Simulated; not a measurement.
# CdTe(111) slab, H on both faces (54 atoms): cheaper and dearer calculations compared

One fixed geometry of CdTe(111) slab, H on both faces (54 atoms) is solved on a ladder of settings. A setting counts as converged where the r.m.s. difference of forces stays under 1 % of the r.m.s. force.

Main program and level: unnamed code; Kohn-Sham DFT, PBE, PAW (set soft_2, large core), plane waves.

### Step 1. Set-up

The cell holds 54 atoms: 18 Cd, 18 Te and 18 H. Cell: a = 13.748 Å, b = 13.748 Å, c = 20.037 Å, α = 90.0°, β = 90.0°, γ = 120.0°. It derives from CdTe (zinc-blende). Zinc-blende CdTe (a = 6.481 Å), (111) slab of 4 atomic planes, 3 x 3 surface cells, H on the broken bonds of both faces, 12 Å of vacuum; displaced by a Gaussian of 0.02 Å. Regions: slab, 36 atoms (18 Cd and 18 Te); hydrogen, 18 atoms (18 H). Vacuum lies along c.

Before any run, some limits are plain. Caps of real hydrogen don't mimic the fractional bonds of a polar compound, so surface states and strained caps may belong to the model. Sampling is at Γ alone, for a cell whose shortest periodic width is 12 Å. Spin–orbit coupling is left out, which matters for the levels of the heavy elements.

### Step 2. Plane-wave single point

The first run fixes the reference, at a cutoff of 420 eV.

input.yaml

```yaml
crystal:
  lattice:
    - [13.74828, 0.0, 0.0]
    - [-6.87414, 11.90636, 0.0]
    - [0.0, 0.0, 20.03726]
  atoms:
    - { symbol: Cd, position: [0.45, 0.88977, 0.4304] }
    - { symbol: Te, position: [0.99908, 0.66606, 0.3829] }
    - { symbol: Cd, position: [0.21809, 0.77678, 0.6158] }
    - { symbol: Te, position: [0.44286, 0.88798, 0.56992] }
    - { symbol: Cd, position: [0.44251, 0.55593, 0.43029] }
    - { symbol: Te, position: [0.99706, 0.33004, 0.38116] }
    - { symbol: Cd, position: [0.22414, 0.44528, 0.61666] }
    - { symbol: Te, position: [0.44366, 0.55518, 0.56831] }
    - { symbol: Cd, position: [0.78017, 0.89069, 0.42716] }
    - { symbol: Te, position: [0.33612, 0.66907, 0.38339] }
    - { symbol: Cd, position: [0.55657, 0.7801, 0.6162] }
    - { symbol: Te, position: [0.77659, 0.88664, 0.56942] }
    - { symbol: Cd, position: [0.44307, 0.221, 0.42901] }
    - { symbol: Te, position: [0.00232, 0.00144, 0.38241] }
    - { symbol: Cd, position: [0.22385, 0.11075, 0.61461] }
    - { symbol: Te, position: [0.44543, 0.22159, 0.56746] }
    - { symbol: Cd, position: [0.77701, 0.55427, 0.42836] }
    - { symbol: Te, position: [0.33152, 0.33189, 0.38243] }
    - { symbol: Cd, position: [0.55587, 0.44384, 0.61523] }
    - { symbol: Te, position: [0.77999, 0.55837, 0.56917] }
    - { symbol: Cd, position: [0.11208, 0.8898, 0.42884] }
    - { symbol: Te, position: [0.66435, 0.66399, 0.38186] }
    - { symbol: Cd, position: [0.88944, 0.77881, 0.61485] }
    - { symbol: Te, position: [0.11082, 0.89007, 0.56954] }
    - { symbol: Cd, position: [0.77782, 0.21998, 0.43071] }
    - { symbol: Te, position: [0.33346, 0.99771, 0.38341] }
    - { symbol: Cd, position: [0.55606, 0.1126, 0.61613] }
    - { symbol: Te, position: [0.77798, 0.22418, 0.57014] }
    - { symbol: Cd, position: [0.113, 0.55521, 0.42938] }
    - { symbol: Te, position: [0.66568, 0.33378, 0.38299] }
    - { symbol: Cd, position: [0.88798, 0.44339, 0.615] }
    - { symbol: Te, position: [0.10841, 0.55352, 0.5688] }
    - { symbol: Cd, position: [0.11015, 0.22071, 0.42997] }
    - { symbol: Te, position: [0.66598, 0.00011, 0.38348] }
    - { symbol: Cd, position: [0.88951, 0.11135, 0.61492] }
    - { symbol: Te, position: [0.10847, 0.22075, 0.56973] }
    - { symbol: H, position: [0.99909, 0.66703, 0.29911] }
    - { symbol: H, position: [0.21916, 0.77746, 0.70018] }
    - { symbol: H, position: [0.99786, 0.33075, 0.29916] }
    - { symbol: H, position: [0.22203, 0.44406, 0.70074] }
    - { symbol: H, position: [0.33297, 0.66664, 0.29858] }
    - { symbol: H, position: [0.55712, 0.77709, 0.70172] }
    - { symbol: H, position: [0.99746, 0.99894, 0.29862] }
    - { symbol: H, position: [0.22528, 0.11302, 0.70138] }
    - { symbol: H, position: [0.33369, 0.33428, 0.30014] }
    - { symbol: H, position: [0.55351, 0.44394, 0.70015] }
    - { symbol: H, position: [0.66544, 0.66568, 0.30161] }
    - { symbol: H, position: [0.88878, 0.77774, 0.69988] }
    - { symbol: H, position: [0.33417, 0.00161, 0.30089] }
    - { symbol: H, position: [0.55707, 0.113, 0.70102] }
    - { symbol: H, position: [0.66321, 0.33158, 0.29737] }
    - { symbol: H, position: [0.88778, 0.44587, 0.70008] }
    - { symbol: H, position: [0.6668, 0.99932, 0.29896] }
    - { symbol: H, position: [0.89033, 0.11115, 0.70017] }
kpoints:
  mp_grid: { grid: [1, 1, 1] }
hamiltonian:
  xc: pbe
  pseudopotentials: { kind: paw, core: large }
scf:
  occupations: { method: fermi_dirac, width: 0.05 }
output:
  forces: true
  populations: true
  dos:
    method: { smearing: { sigma: 0.1 } }
    de: 0.1
    projected:
      site_lists:
        Cd: [Cd]
        H: [H]
        Te: [Te]
        slab: [0, 1, 2, 3, 4, 5, 6, 7, 8, 9, 10, 11, 12, 13, 14, 15, 16, 17, 18, 19, 20, 21, 22, 23, 24, 25, 26, 27, 28, 29, 30, 31, 32, 33, 34, 35]
        hydrogen: [36, 37, 38, 39, 40, 41, 42, 43, 44, 45, 46, 47, 48, 49, 50, 51, 52, 53]
  eigenvalues: true
  write_density: true
  write_potential: true
  volumetric_format: npy
  elf: true
```

The run is started by

```console
$ dft run input.yaml --threads 4 --pin off --max-ram 8192MiB --backend cpu --events-out ev --progress --plain --runs-dir out
```

Numbers of over 12 decimals in the logs are rounded to 6 here.

Output:

```text
Engine: dft, x86_64-unknown-linux-gnu
Pseudopotentials: kind: paw
Pseudopotential: Cd, paw, valence charge 20, recommended cutoff 420 eV (normal), Cd.paw
Pseudopotential: Te, paw, valence charge 6, recommended cutoff 420 eV (normal), Te.paw#standard-large-core
Pseudopotential: H, paw, valence charge 1, recommended cutoff 420 eV (normal), H.paw
Functional definition: PBE
  parameter kappa = 0.804
  parameter beta = 0.066725
  exchange = pbe_x(kappa = kappa, mu = beta*pi^2/3)
  correlation = pbe_c(beta = beta)
Crystal: 54 atoms, lattice volume = 3279.939 Å³
Basis set: ecut = 420 eV, 64075 PW (Γ), exchange–correlation on 192×192×270 points (8 copies of the dense FFT grid, shifted against one another)
Bands: 297, of which v1, the nominal top of the filled ones, is band 243 counted from 1 (242 counted from 0)
Symmetry: 1 space group operations
Space group: P1 (ITA 1), of the structure as read, at distance tolerance 1.5e-4 Å
k-points: 1
Non-local potential: Cd, projectors of the file, l = 0: 3, l = 1: 2, l = 2: 2, l = 3: 1
Non-local potential: Te, projectors of the file, l = 0: 2, l = 1: 2, l = 2: 2, l = 3: 1
Non-local potential: H, projectors of the file, l = 0: 2, l = 1: 1
PAW form: soft (Blöchl's): semilocal exchange-correlation on the pseudo side does not see the compensation charge
PAW one-centre angular grid: Cd, 590 points (default); XC on 64 Gauss nodes
PAW one-centre angular grid: Te, 194 points (default); XC on 64 Gauss nodes
PAW one-centre angular grid: H, 110 points (default); XC on 64 Gauss nodes
Initial density: superposition of atomic densities (neutral atoms: chi_scale 0, normalization atom)
Initial wavefunctions: pseudopotential atomic-orbital guess
Functional: x = pbe(κ = 0.804, μ = 0.219515), c = pbe(β = 0.066725)
SCF iter   1: F=—  HF=-237885.142379 eV  |F-HF|=—  |Δ(HF+E_count)|=         —  Δρ=2.61e-2  dr2=4.98e1  ethr=3.10e-3  ⟨swp⟩=8.0  Hψ=1326  notcnv=0  defer=16
preconditioner: auto → Resta (q_TF=auto, 1.985 Å⁻¹)  ε∞=2.5  [insulator: Δε(μ)=2.131 eV  Ē_g=9.940 eV  σ=0.050 eV  W_gap=1.00  n_scr=438 (ndim 8)  ℏωp=12.0 eV  f_vac=0.548  D(μ)=0.00/eV (n_scr^D=0)  ε∞_Penn≈2.5  vacuum switching on, ρ_ref=7.2e-3 e/Å³]
SCF iter   2: F=—  HF=-237872.817687 eV  |F-HF|=—  |Δ(HF+E_count)|=    1.23e1  Δρ=1.01e-2  dr2=4.23e0  ethr=3.10e-3  ⟨swp⟩=3.0  Hψ=525  notcnv=0  defer=39
SCF iter   3: F=—  HF=-237871.990736 eV  |F-HF|=—  |Δ(HF+E_count)|=   8.27e-1  Δρ=4.62e-3  dr2=1.08e0  ethr=8.71e-4  ⟨swp⟩=3.0  Hψ=390  notcnv=0  defer=39
SCF iter   4: F=—  HF=-237871.870379 eV  |F-HF|=—  |Δ(HF+E_count)|=   1.20e-1  Δρ=1.65e-3  dr2=3.80e-1  ethr=2.22e-4  ⟨swp⟩=5.0  Hψ=359  notcnv=0  defer=39
SCF iter   5: F=—  HF=-237871.827145 eV  |F-HF|=—  |Δ(HF+E_count)|=   4.32e-2  Δρ=6.07e-4  dr2=1.80e-2  ethr=7.83e-5  ⟨swp⟩=4.0  Hψ=392  notcnv=0  defer=37
SCF iter   6: F=—  HF=-237871.828145 eV  |F-HF|=—  |Δ(HF+E_count)|=   1.00e-3  Δρ=1.96e-4  dr2=2.50e-3  ethr=3.71e-6  ⟨swp⟩=2.0  Hψ=411  notcnv=0  defer=37
SCF iter   7: F=—  HF=-237871.828800 eV  |F-HF|=—  |Δ(HF+E_count)|=   6.54e-4  Δρ=6.39e-5  dr2=1.46e-4  ethr=5.14e-7  ⟨swp⟩=2.0  Hψ=431  notcnv=0  defer=37
SCF iter   8: F=—  HF=-237871.829034 eV  |F-HF|=—  |Δ(HF+E_count)|=   2.35e-4  Δρ=1.80e-5  dr2=3.50e-5  ethr=3.01e-8  ⟨swp⟩=2.0  Hψ=432  notcnv=0  defer=37
SCF iter   9: F=—  HF=-237871.828638 eV  |F-HF|=—  |Δ(HF+E_count)|=   3.96e-4  Δρ=5.91e-6  dr2=1.12e-6  ethr=7.20e-9  ⟨swp⟩=2.0  Hψ=468  notcnv=0  defer=37
SCF iter  10: F=—  HF=-237871.828639 eV  |F-HF|=—  |Δ(HF+E_count)|=   7.71e-7  Δρ=1.78e-6  dr2=1.26e-7  ethr=2.30e-10  ⟨swp⟩=2.0  Hψ=492  notcnv=0  defer=37
SCF iter  11: F=-237871.828639 eV  HF=-237871.828639 eV  |F-HF|=4.25e-9  |Δ(HF+E_count)|=   1.14e-7  Δρ=7.34e-7  dr2=2.64e-8  ethr=2.06e-11  ⟨swp⟩=31.0  Hψ=3044  notcnv=0
SCF 1 converged in 11 iterations: F = -237871.828639 eV  dr2 = 2.64e-8
  greatest PAW one-centre occupation: 1.000 electrons in one spin orbital (limit 2), on the Cd atom at site 22 (counted from 0), in its partial waves of l = 0
WARN: The output density's exchange-correlation potential varies sharply where the density is thin. Do not read a vacuum level from v_tot or v_xc, or from such a field of the output density. On a cell that repeats whose density bears no net charge and no dipole along the vacuum's axis use v_es (v_loc + v_h of the components); [...]
SCF converged after 11 iterations
Free energy (F): -237871.828639 eV
Harris-Foulkes:  -237871.828639 eV  (|F-HF|=4.25e-9)
Internal energy: -237871.827767 eV  (E = F + TS)
E sigma→0 (E₀):  -237871.828203 eV
Entropy (-TS):   -0.000872 eV (-0.016 meV/atom)
Fermi energy:    -0.279969 eV
--- Per-component energies (eV) ---
  E_band       = -13050.632438
  E_kinetic    = 10524.244272
  E_local      = -258902.535576  (includes V_loc(G=0)·N_el)
  E_nonlocal   = 1310.433989
  E_hartree    = 124706.838999
  E_xc         = -9694.640800
  E_vxc        = -5660.541871  (∫ρ·V_xc dr)
  E_paw        = -153376.799884  (= ΣΔE_a)
  E_vpaw       = -9735.884101  (= ΣTr[D̂ρ^β])
  E_aug_tail   = -0.019577  (compensation charges beyond the density's cutoff)
  E_ewald      = 47560.650810
  E_smearing   = -0.000872  (= −TS)
  E_closure    = -0.000000  (closes the sum)
  Σ components = -237871.828639   (vs F -237871.828639, Δ=0.00e0)
--- Forces (eV/Å), atoms counted from 1 ---
  atom   1  Cd    -0.31626572    -0.04464900     0.98412832
  atom   2  Te     0.10897645     0.01961168    -0.39401153
  atom   3  Cd     0.10205491    -0.06984054     0.32083505
  atom   4  Te    -0.04434356     0.05825662    -0.98161783
  atom   5  Cd     0.11058187    -0.14303018     0.75939573
  atom   6  Te     0.10752692     0.19251353     0.21066630
  atom   7  Cd    -0.10207121    -0.04805797     0.24930301
  atom   8  Te     0.07562538     0.09773607    -0.85294856
  atom   9  Cd    -0.00359020    -0.20243526     1.09555665
  atom  10  Te    -0.16490235    -0.07973041    -0.77665457
  atom  11  Cd    -0.03783155    -0.13428630     0.58205121
  atom  12  Te    -0.03496677     0.20988019    -1.27803948
  atom  13  Cd     0.01047364    -0.00880428     0.76905803
  atom  14  Te    -0.05873472    -0.13466002    -0.50099877
[...]
atom  53  H     -0.03584585     0.01627953     0.07472810
  atom  54  H     -0.02525785    -0.00587487     0.17881686
  max |Σ_I F_I| component: 1.68e-5 eV/Å
--- Band table (eV) ---
  k-point 0: bands = ["-103.7171", "-103.6758", "-103.6744", "-103.6648", [... 281 levels ...], "4.0132", "4.0184", "4.4130", "4.4282", "4.4628", "4.4658", "4.4718", "4.4823", "4.4944", "4.5100", "4.5624", "4.7923"]
--- Löwdin populations: 54 sites ---
  site symbol       q [e]
     0     Cd     18.8951
     1     Te      6.4378
     2     Cd     18.8447
[...]
53      H      1.4197
  spilling = 0.009447 (of n_electrons = 486.000000)
```

It took 37 s on 4 threads of AMD EPYC 9R45, shared host; peak memory 3.3 GiB.

In the SCF lines HF is the Harris–Foulkes energy and dr2 the Hartree energy of the density residual, in eV; the loop may stop once dr2 is under the threshold and the program's other checks hold. Hψ counts applications of the Hamiltonian.

The program notes that potentials were chosen by core size and the exchange-correlation potential is rough where the density is thin.

The run gave:

- free energy: -237871.8286 eV
- free energy per atom: -4405.0339 eV/atom
- SCF cycles: 11
- r.m.s. force component: 0.4183 eV/Å
- longest force: 1.348 eV/Å
- Fermi energy: -0.28 eV
- gap (highest filled to lowest empty level): 0.7914 eV
- spilling of the projection: 0.009447

The r.m.s. force component of 0.42 eV/Å sets the scale for the differences below.

### Step 3. Cutoff 500 eV

A higher cutoff tests whether the basis of the reference is converged. It goes from 420 to 500 eV.

Edit input.yaml of step 2 so:

```diff
@@ -18,3 +18,3 @@
   dos:
-    method: { smearing: { sigma: 0.1 } }
+    method: { smearing: { sigma: 0.15 } }
     de: 0.1
@@ -28,5 +28,3 @@
   eigenvalues: true
-  write_density: true
-  write_potential: true
-  volumetric_format: npy
-  elf: true
+basis:
+  ecutwfc: "500 eV"
```

Output:

```text
[...]
Crystal: 54 atoms, lattice volume = 3279.939 Å³
Basis set: ecut = 500 eV, 83227 PW (Γ), exchange–correlation on 216×216×300 points (8 copies of the dense FFT grid, shifted against one another)
Bands: 297, of which v1, the nominal top of the filled ones, is band 243 counted from 1 (242 counted from 0)
Symmetry: 1 space group operations
[...]
k-points: 1
[...]
SCF iter   1: F=—  HF=-237885.260199 eV  |F-HF|=—  |Δ(HF+E_count)|=         —  Δρ=2.61e-2  dr2=4.94e1  ethr=3.10e-3  ⟨swp⟩=8.0  Hψ=1395  notcnv=0  defer=11
[...]
SCF iter  10: F=—  HF=-237871.919422 eV  |F-HF|=—  |Δ(HF+E_count)|=   7.83e-7  Δρ=1.57e-6  dr2=1.22e-7  ethr=2.59e-10  ⟨swp⟩=2.0  Hψ=459  notcnv=0  defer=37
SCF iter  11: F=-237871.919422 eV  HF=-237871.919422 eV  |F-HF|=7.10e-9  |Δ(HF+E_count)|=   1.30e-7  Δρ=6.92e-7  dr2=2.56e-8  ethr=2.06e-11  ⟨swp⟩=26.0  Hψ=2175  notcnv=0
SCF 1 converged in 11 iterations: F = -237871.919422 eV  dr2 = 2.56e-8
[...]
SCF converged after 11 iterations
Free energy (F): -237871.919422 eV
[...]
Internal energy: -237871.918551 eV  (E = F + TS)
E sigma→0 (E₀):  -237871.918987 eV
Entropy (-TS):   -0.000871 eV (-0.016 meV/atom)
Fermi energy:    -0.280238 eV
[...]
Σ components = -237871.919422   (vs F -237871.919422, Δ=0.00e0)
--- Forces (eV/Å), atoms counted from 1 ---
  atom   1  Cd    -0.31625094    -0.04465999     0.98429054
  atom   2  Te     0.10895151     0.01964962    -0.39816220
  atom   3  Cd     0.10202218    -0.06983314     0.32086659
  atom   4  Te    -0.04430154     0.05825589    -0.98177763
[...]
atom  54  H     -0.02523563    -0.00586280     0.17830403
  max |Σ_I F_I| component: 1.60e-5 eV/Å
--- Band table (eV) ---
[...]
--- Löwdin populations: 54 sites ---
  site symbol       q [e]
     0     Cd     18.8951
     1     Te      6.4379
     2     Cd     18.8446
[...]
53      H      1.4198
  spilling = 0.009444 (of n_electrons = 486.000000)
```

The job ended after 55 s (4 threads; peak memory 4.1 GiB; 87 s of CPU time).

Forces differ from the reference by 1.5 meV/Å r.m.s., 0.35 % of their size, within a tolerance of 1 %; the energy by -1.7 meV/atom. It took 55 s and 11 cycles; the reference's time can't be set against it, since the two runs asked for unlike analyses.

### Step 4. Functional r2SCAN (small core, 500 eV)

The meta-GGA r2SCAN uses the kinetic energy density as well as the density and its gradient. Besides, the potentials change from large to small cores and the cutoff goes from 420 to 500 eV.

This step: Kohn-Sham DFT, r2SCAN, PAW (set soft_2), plane waves.

Edit input.yaml of step 3 so:

```diff
@@ -10,4 +10,3 @@
 hamiltonian:
-  xc: pbe
-  pseudopotentials: { kind: paw, core: large }
+  xc: r2scan
 scf:
@@ -18,3 +17,3 @@
   dos:
-    method: { smearing: { sigma: 0.15 } }
+    method: { smearing: { sigma: 0.08 } }
     de: 0.1
@@ -28,3 +27 @@
   eigenvalues: true
-basis:
-  ecutwfc: "500 eV"
```

Output:

```text
[...]
Crystal: 54 atoms, lattice volume = 3279.939 Å³
Basis set: ecut = 500 eV, 83227 PW (Γ), exchange–correlation on 432×432×600 points (64 copies of the dense FFT grid, shifted against one another)
Bands: 400, of which v1, the nominal top of the filled ones, is band 333 counted from 1 (332 counted from 0)
Symmetry: 1 space group operations
[...]
k-points: 1
[...]
SCF iter   1: F=—  HF=-275019.756124 eV  |F-HF|=—  |Δ(HF+E_count)|=         —  Δρ=4.02e-3  dr2=3.97e0  dr2_τ=2.41e-1  ethr=1.77e-3  ⟨swp⟩=7.0  Hψ=1701  notcnv=0  defer=35
[...]
SCF iter   8: F=—  HF=-275018.992703 eV  |F-HF|=—  |Δ(HF+E_count)|=   2.26e-5  Δρ=4.26e-6  dr2=5.78e-7  dr2_τ=3.90e-8  ethr=1.45e-9  ⟨swp⟩=3.0  Hψ=673  notcnv=0  defer=51
SCF iter   9: F=-275018.992705 eV  HF=-275018.992705 eV  |F-HF|=1.05e-7  |Δ(HF+E_count)|=   2.74e-6  Δρ=1.38e-6  dr2=7.43e-8  dr2_τ=3.67e-9  ethr=1.50e-11  ⟨swp⟩=28.0  Hψ=3173  notcnv=0
SCF 1 converged in 9 iterations: F = -275018.992705 eV  dr2 = 7.43e-8
[...]
SCF converged after 9 iterations
Free energy (F): -275018.992705 eV
[...]
Internal energy: -275018.992612 eV  (E = F + TS)
E sigma→0 (E₀):  -275018.992659 eV
Entropy (-TS):   -0.000093 eV (-0.002 meV/atom)
Fermi energy:    0.142197 eV
[...]
Σ components = -275018.992705   (vs F -275018.992705, Δ=0.00e0)
--- Forces (eV/Å), atoms counted from 1 ---
  atom   1  Cd    -0.31735336    -0.04561451     1.13210904
  atom   2  Te     0.10811505     0.02214167    -0.59053758
  atom   3  Cd     0.09967716    -0.06891354     0.40909100
  atom   4  Te    -0.03819088     0.05953150    -1.16048969
[...]
atom  54  H     -0.02758919    -0.00626691     0.07316441
  max |Σ_I F_I| component: 9.23e-4 eV/Å
--- Band table (eV) ---
[...]
--- Löwdin populations: 54 sites ---
  site symbol       q [e]
     0     Cd     18.8602
     1     Te     16.4511
     2     Cd     18.8200
[...]
53      H      1.4386
  spilling = 0.006667 (of n_electrons = 666.000000)
```

Run time: 2.2 min. Hardware: 4 threads; peak memory 6.8 GiB.

Keys that differ from the reference: hamiltonian.pseudopotentials.core removed, hamiltonian.pseudopotentials.kind removed and hamiltonian.xc = "r2scan".

Forces differ from the reference by 97 meV/Å r.m.s., 23 % of their size; the gap by +0.25 eV. It took 2.2 min and 9 cycles; the reference's time can't be set against it, since the two runs asked for unlike analyses.

### Step 5. Functional LDA (small core)

LDA has no gradient correction and tends to overbind. Besides, the potentials change from large to small cores.

This step: Kohn-Sham DFT, LDA, PAW (set soft_2), plane waves.

Edit input.yaml of step 4 so:

```diff
@@ -10,3 +10,3 @@
 hamiltonian:
-  xc: r2scan
+  xc: lda
 scf:
```

Output:

```text
[...]
Crystal: 54 atoms, lattice volume = 3279.939 Å³
Basis set: ecut = 420 eV, 64075 PW (Γ)
Bands: 400, of which v1, the nominal top of the filled ones, is band 333 counted from 1 (332 counted from 0)
Symmetry: 1 space group operations
[...]
k-points: 1
[...]
SCF iter   1: F=—  HF=-269284.353158 eV  |F-HF|=—  |Δ(HF+E_count)|=         —  Δρ=6.11e-3  dr2=3.19e0  ethr=1.77e-3  ⟨swp⟩=7.0  Hψ=1593  notcnv=0  defer=43
[...]
SCF iter   9: F=—  HF=-269283.614263 eV  |F-HF|=—  |Δ(HF+E_count)|=   5.02e-7  Δρ=1.29e-6  dr2=1.01e-7  ethr=1.47e-10  ⟨swp⟩=2.0  Hψ=504  notcnv=0  defer=56
SCF iter  10: F=-269283.614263 eV  HF=-269283.614263 eV  |F-HF|=8.67e-9  |Δ(HF+E_count)|=   2.79e-8  Δρ=5.18e-7  dr2=1.99e-8  ethr=1.50e-11  ⟨swp⟩=28.0  Hψ=2876  notcnv=0
SCF 1 converged in 10 iterations: F = -269283.614263 eV  dr2 = 1.99e-8
[...]
SCF converged after 10 iterations
Free energy (F): -269283.614263 eV
[...]
Internal energy: -269283.612243 eV  (E = F + TS)
E sigma→0 (E₀):  -269283.613253 eV
Entropy (-TS):   -0.002020 eV (-0.037 meV/atom)
Fermi energy:    -0.024908 eV
[...]
Σ components = -269283.614263   (vs F -269283.614263, Δ=0.00e0)
--- Forces (eV/Å), atoms counted from 1 ---
  atom   1  Cd    -0.29193739    -0.04402580     0.96463991
  atom   2  Te     0.09581884     0.01937318    -0.08970597
  atom   3  Cd     0.09006802    -0.05938062     0.16512866
  atom   4  Te    -0.02057072     0.05762747    -0.99054597
[...]
atom  54  H     -0.02661705    -0.00594873    -0.09098609
  max |Σ_I F_I| component: 4.05e-3 eV/Å
--- Band table (eV) ---
[...]
--- Löwdin populations: 54 sites ---
  site symbol       q [e]
     0     Cd     18.9222
     1     Te     16.4432
     2     Cd     18.8746
[...]
53      H      1.3838
  spilling = 0.007050 (of n_electrons = 666.000000)
```

Elapsed: 41 s, on 4 threads; peak memory 3.6 GiB; 81 s of CPU time.

Keys that differ from the reference: hamiltonian.pseudopotentials.core removed, hamiltonian.pseudopotentials.kind removed and hamiltonian.xc = "lda".

Forces differ from the reference by 110 meV/Å r.m.s., 26 % of their size; the gap by -0.096 eV.

[end of part 1 of 3]

[Logs are printed without paths, hosts, clocks, repeated set-up lines and the standing remarks that a program may print on its own settings, such as how far it seeks lower states.]

[Hosts, paths, dates, database ids (printed as entryN), source tags and the programs' standing remarks are cut or masked in the printed files.]
